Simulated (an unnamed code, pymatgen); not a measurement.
# Powder patterns of Ca2Cu2Rh with pymatgen

Aim: the powder lines of Ca2Cu2Rh, from the structure by a short script. A made-up structure: cell and coordinates come from a PBE relaxation of a made-up starting structure.

Library: pymatgen 2026.9.24; kinematic powder X-ray diffraction, neutral independent atoms without anomalous dispersion, Lorentz-polarisation factor of an unpolarised beam without monochromator. For the neutron runs: kinematic powder neutron diffraction, constant wavelength, bound coherent scattering lengths of natural elements, Lorentz factor 1/(sin² θ cos θ), nuclear scattering alone.

## Run 1: Co Kα (mean) X-rays, λ = 1.79026 Å

File sample.cif:

```cif
data_sample
_cell_length_a 4.49095
_cell_length_b 5.03149
_cell_length_c 8.86635
_cell_angle_alpha 90.0000
_cell_angle_beta 90.0000
_cell_angle_gamma 90.0000
_space_group_name_H-M_alt 'Immm'
_space_group_IT_number 71
loop_
_space_group_symop_operation_xyz
  'x,y,z'
  '-x,-y,-z'
  '-x,-y,z'
  'x,y,-z'
  'x,-y,-z'
  '-x,y,z'
  '-x,y,-z'
  'x,-y,z'
  'x+1/2,y+1/2,z+1/2'
  '-x+1/2,-y+1/2,-z+1/2'
  '-x+1/2,-y+1/2,z+1/2'
  'x+1/2,y+1/2,-z+1/2'
  'x+1/2,-y+1/2,-z+1/2'
  '-x+1/2,y+1/2,z+1/2'
  '-x+1/2,y+1/2,-z+1/2'
  'x+1/2,-y+1/2,z+1/2'
loop_
_atom_site_label
_atom_site_type_symbol
_atom_site_fract_x
_atom_site_fract_y
_atom_site_fract_z
_atom_site_occupancy
  Rh1 Rh 0.000000 0.000000 0.000000 1
  Cu1 Cu 0.500000 0.25188 0.000000 1
  Ca1 Ca 0.500000 0.000000 0.69231 1
```

run.py:

```python
from pymatgen.analysis.diffraction.xrd import XRDCalculator
from pymatgen.io.cif import CifParser

s = CifParser("sample.cif", occupancy_tolerance=1.01).parse_structures(primitive=False)[0]
print(s.composition.formula, "|", len(s), "sites | density %.3f g/cm^3" % s.density)
calc = XRDCalculator(wavelength="CoKa", debye_waller_factors={"Rh": 1.02, "Cu": 1.05, "Ca": 1.21})
pat = calc.get_pattern(s, two_theta_range=(5, 65))
from math import pi
print("  2theta        Q        d        I  hkl")
for tt, d, i, hkls in zip(pat.x, pat.d_hkls, pat.y, pat.hkls):
    if i >= 0.1:
        print(f"{tt:8.3f} {2 * pi / d:8.4f} {d:8.4f} {i:8.2f}  " + " ".join("(" + " ".join(map(str, h["hkl"])) + ")x%d" % h["multiplicity"] for h in hkls))
```

```console
$ python run.py
```

```text
Ca4 Cu4 Rh2 | 10 sites | density 5.141 g/cm^3
  2theta        Q        d        I  hkl
  23.298   1.4173   4.4332    87.90  (0 0 2)x2
  23.607   1.4358   4.3760    28.80  (0 1 1)x4
  30.992   1.8753   3.3504     1.26  (1 1 0)x4
  39.131   2.3507   2.6729    80.32  (1 1 2)x8
  41.129   2.4656   2.5483    37.99  (0 1 3)x4
  41.686   2.4975   2.5157     1.47  (0 2 0)x2
  42.517   2.5450   2.4688    12.40  (1 0 3)x4
  46.986   2.7982   2.2455    42.65  (2 0 0)x2
  47.636   2.8346   2.2166    24.72  (0 0 4)x2
  48.298   2.8717   2.1880     6.49  (0 2 2)x4
  49.688   2.9491   2.1305   100.00  (1 2 1)x8
  53.085   3.1366   2.0032    18.16  (2 0 2)x4
  53.238   3.1450   1.9978     6.13  (2 1 1)x8
  57.921   3.3988   1.8486     7.86  (1 1 4)x8
  61.061   3.5658   1.7621    20.35  (1 2 3)x8
  64.189   3.7295   1.6847    17.84  (2 1 3)x8
  64.598   3.7507   1.6752     0.70  (2 2 0)x4
  64.718   3.7569   1.6724     0.22  (0 1 5)x4
```

Time and hardware: 1.1 s on 4 threads of Arm Neoverse V2, with other jobs on the host, peak memory 0.18 GiB.

18 lines are printed; the strongest is 121 at 49.69° (d = 2.131 Å).

## Run 2: Co Kα (mean) X-rays, λ = 1.79026 Å

Changes to sample.cif:

```diff
@@ -36 +36 @@
-  Cu1 Cu 0.500000 0.25188 0.000000 1
+  Cu1 Cu 0.500000 0.25188 0.000000 0.98
```

```console
$ python run.py
```

```text
Ca4 Cu3.92 Rh2 | 10 sites | density 5.099 g/cm^3
  2theta        Q        d        I  hkl
  23.298   1.4173   4.4332    86.96  (0 0 2)x2
  23.607   1.4358   4.3760    29.41  (0 1 1)x4
  30.992   1.8753   3.3504     1.28  (1 1 0)x4
  39.131   2.3507   2.6729    81.94  (1 1 2)x8
  41.129   2.4656   2.5483    38.78  (0 1 3)x4
  41.686   2.4975   2.5157     1.67  (0 2 0)x2
  42.517   2.5450   2.4688    12.01  (1 0 3)x4
  46.986   2.7982   2.2455    42.79  (2 0 0)x2
  47.636   2.8346   2.2166    24.68  (0 0 4)x2
  48.298   2.8717   2.1880     6.24  (0 2 2)x4
  49.688   2.9491   2.1305   100.00  (1 2 1)x8
  53.085   3.1366   2.0032    17.98  (2 0 2)x4
  53.238   3.1450   1.9978     6.26  (2 1 1)x8
  57.921   3.3988   1.8486     8.02  (1 1 4)x8
  61.061   3.5658   1.7621    20.11  (1 2 3)x8
  64.189   3.7295   1.6847    18.21  (2 1 3)x8
  64.598   3.7507   1.6752     0.80  (2 2 0)x4
  64.718   3.7569   1.6724     0.22  (0 1 5)x4
```

Time and hardware: 1.1 s on 4 threads of Arm Neoverse V2, with other jobs on the host, peak memory 0.18 GiB.

18 lines are printed; the strongest is 121 at 49.69° (d = 2.131 Å), with vacancies on the Cu site 2, x = 0.02.

## Run 3: Co Kα (mean) X-rays, λ = 1.79026 Å

Changes to sample.cif:

```diff
@@ -36 +36 @@
-  Cu1 Cu 0.500000 0.25188 0.000000 0.98
+  Cu1 Cu 0.500000 0.25188 0.000000 0.85
```

```console
$ python run.py
```

```text
Ca4 Cu3.4 Rh2 | 10 sites | density 4.825 g/cm^3
  2theta        Q        d        I  hkl
  23.298   1.4173   4.4332    80.47  (0 0 2)x2
  23.607   1.4358   4.3760    33.94  (0 1 1)x4
  25.821   1.5683   4.0063     1.85  (1 0 1)x4
  30.992   1.8753   3.3504     1.44  (1 1 0)x4
  39.131   2.3507   2.6729    93.78  (1 1 2)x8
  41.129   2.4656   2.5483    44.61  (0 1 3)x4
  41.686   2.4975   2.5157     3.43  (0 2 0)x2
  42.517   2.5450   2.4688     9.42  (1 0 3)x4
  46.986   2.7982   2.2455    43.80  (2 0 0)x2
  47.636   2.8346   2.2166    24.41  (0 0 4)x2
  48.298   2.8717   2.1880     4.62  (0 2 2)x4
  49.688   2.9491   2.1305   100.00  (1 2 1)x8
  53.085   3.1366   2.0032    16.73  (2 0 2)x4
  53.238   3.1450   1.9978     7.23  (2 1 1)x8
  57.921   3.3988   1.8486     9.16  (1 1 4)x8
  61.061   3.5658   1.7621    18.49  (1 2 3)x8
  64.189   3.7295   1.6847    20.95  (2 1 3)x8
  64.598   3.7507   1.6752     1.64  (2 2 0)x4
  64.718   3.7569   1.6724     0.26  (0 1 5)x4
```

Run time: 1.1 s on 4 threads of Arm Neoverse V2, on a shared host, peak memory 0.18 GiB.

19 lines are printed; the strongest is 121 at 49.69° (d = 2.131 Å), with vacancies on the Cu site 2, x = 0.15.

## Run 4: Co Kα (mean) X-rays, λ = 1.79026 Å

Changes to sample.cif:

```diff
@@ -36 +36 @@
-  Cu1 Cu 0.500000 0.25188 0.000000 0.85
+  Cu1 Cu 0.500000 0.25188 0.000000 0.7
```

```console
$ python run.py
```

```text
Ca4 Cu2.8 Rh2 | 10 sites | density 4.509 g/cm^3
  2theta        Q        d        I  hkl
  23.298   1.4173   4.4332    64.99  (0 0 2)x2
  23.607   1.4358   4.3760    36.54  (0 1 1)x4
  25.821   1.5683   4.0063     8.54  (1 0 1)x4
  30.992   1.8753   3.3504     1.51  (1 1 0)x4
  39.131   2.3507   2.6729   100.00  (1 1 2)x8
  41.129   2.4656   2.5483    47.84  (0 1 3)x4
  41.686   2.4975   2.5157     6.12  (0 2 0)x2
  42.517   2.5450   2.4688     5.80  (1 0 3)x4
  46.986   2.7982   2.2455    40.69  (2 0 0)x2
  47.636   2.8346   2.2166    21.66  (0 0 4)x2
  48.298   2.8717   2.1880     2.54  (0 2 2)x4
  49.688   2.9491   2.1305    90.09  (1 2 1)x8
  53.085   3.1366   2.0032    13.62  (2 0 2)x4
  53.238   3.1450   1.9978     7.78  (2 1 1)x8
  57.921   3.3988   1.8486     9.74  (1 1 4)x8
  61.061   3.5658   1.7621    14.79  (1 2 3)x8
  64.189   3.7295   1.6847    22.46  (2 1 3)x8
  64.598   3.7507   1.6752     2.92  (2 2 0)x4
  64.718   3.7569   1.6724     0.28  (0 1 5)x4
```

Run time: 1.1 s on 4 threads of Arm Neoverse V2, with other jobs on the host, peak memory 0.18 GiB.

19 lines are printed; the strongest is 112 at 39.13° (d = 2.673 Å), with vacancies on the Cu site 2, x = 0.3.

## Run 5: neutrons of λ = 2.41 Å

Changes to sample.cif:

```diff
@@ -36 +36 @@
-  Cu1 Cu 0.500000 0.25188 0.000000 0.7
+  Cu1 Cu 0.500000 0.25188 0.000000 1
```

run.py:

```python
from pymatgen.analysis.diffraction.neutron import NDCalculator
from pymatgen.io.cif import CifParser

s = CifParser("sample.cif", occupancy_tolerance=1.01).parse_structures(primitive=False)[0]
print(s.composition.formula, "|", len(s), "sites | density %.3f g/cm^3" % s.density)
calc = NDCalculator(wavelength=2.41, debye_waller_factors={"Rh": 0.22, "Cu": 0.26, "Ca": 0.25})
pat = calc.get_pattern(s, two_theta_range=(10, 90))
from math import pi
print("  2theta        Q        d        I  hkl")
for tt, d, i, hkls in zip(pat.x, pat.d_hkls, pat.y, pat.hkls):
    if i >= 0.1:
        print(f"{tt:8.3f} {2 * pi / d:8.4f} {d:8.4f} {i:8.2f}  " + " ".join("(" + " ".join(map(str, h["hkl"])) + ")x%d" % h["multiplicity"] for h in hkls))
```

```console
$ python run.py
```

```text
Ca4 Cu4 Rh2 | 10 sites | density 5.141 g/cm^3
  2theta        Q        d        I  hkl
  31.545   1.4173   4.4332    31.81  (0 0 2)x2
  31.968   1.4358   4.3760     1.70  (0 1 1)x4
  35.008   1.5683   4.0063     9.92  (1 0 1)x4
  42.158   1.8753   3.3504     2.03  (1 1 0)x4
  53.592   2.3507   2.6729    41.53  (1 1 2)x8
  56.440   2.4656   2.5483    21.87  (0 1 3)x4
  58.430   2.5450   2.4688    33.57  (1 0 3)x4
  64.910   2.7982   2.2455    42.27  (2 0 0)x2
  65.862   2.8346   2.2166    22.11  (0 0 4)x2
  66.835   2.8717   2.1880    23.59  (0 2 2)x4
  68.886   2.9491   2.1305   100.00  (1 2 1)x8
  73.962   3.1366   2.0032    15.27  (2 0 2)x4
  74.193   3.1450   1.9978     0.84  (2 1 1)x8
  81.359   3.3988   1.8486     3.26  (1 1 4)x8
  86.291   3.5658   1.7621    21.21  (1 2 3)x8
```

Run time: 1.1 s on 4 threads of Arm Neoverse V2 (shared host), peak memory 0.18 GiB.

15 lines are printed; the strongest is 121 at 68.89° (d = 2.131 Å).

**Reading.** The cell of run 1 is orthorhombic, Immm. All indices obey h+k+l=2n, so the lattice is body-centred (I). The space group sets no further condition on zones or rows. Absences alone leave I222, I2_12_12_1, I2mm, Im2m, Imm2 and Immm; intensities must choose among them.

[Logs are printed without paths, hosts, clocks, repeated set-up lines and the standing remarks that a program may print on its own settings, such as how far it seeks lower states.]

[A formula made up here can match a known compound.]
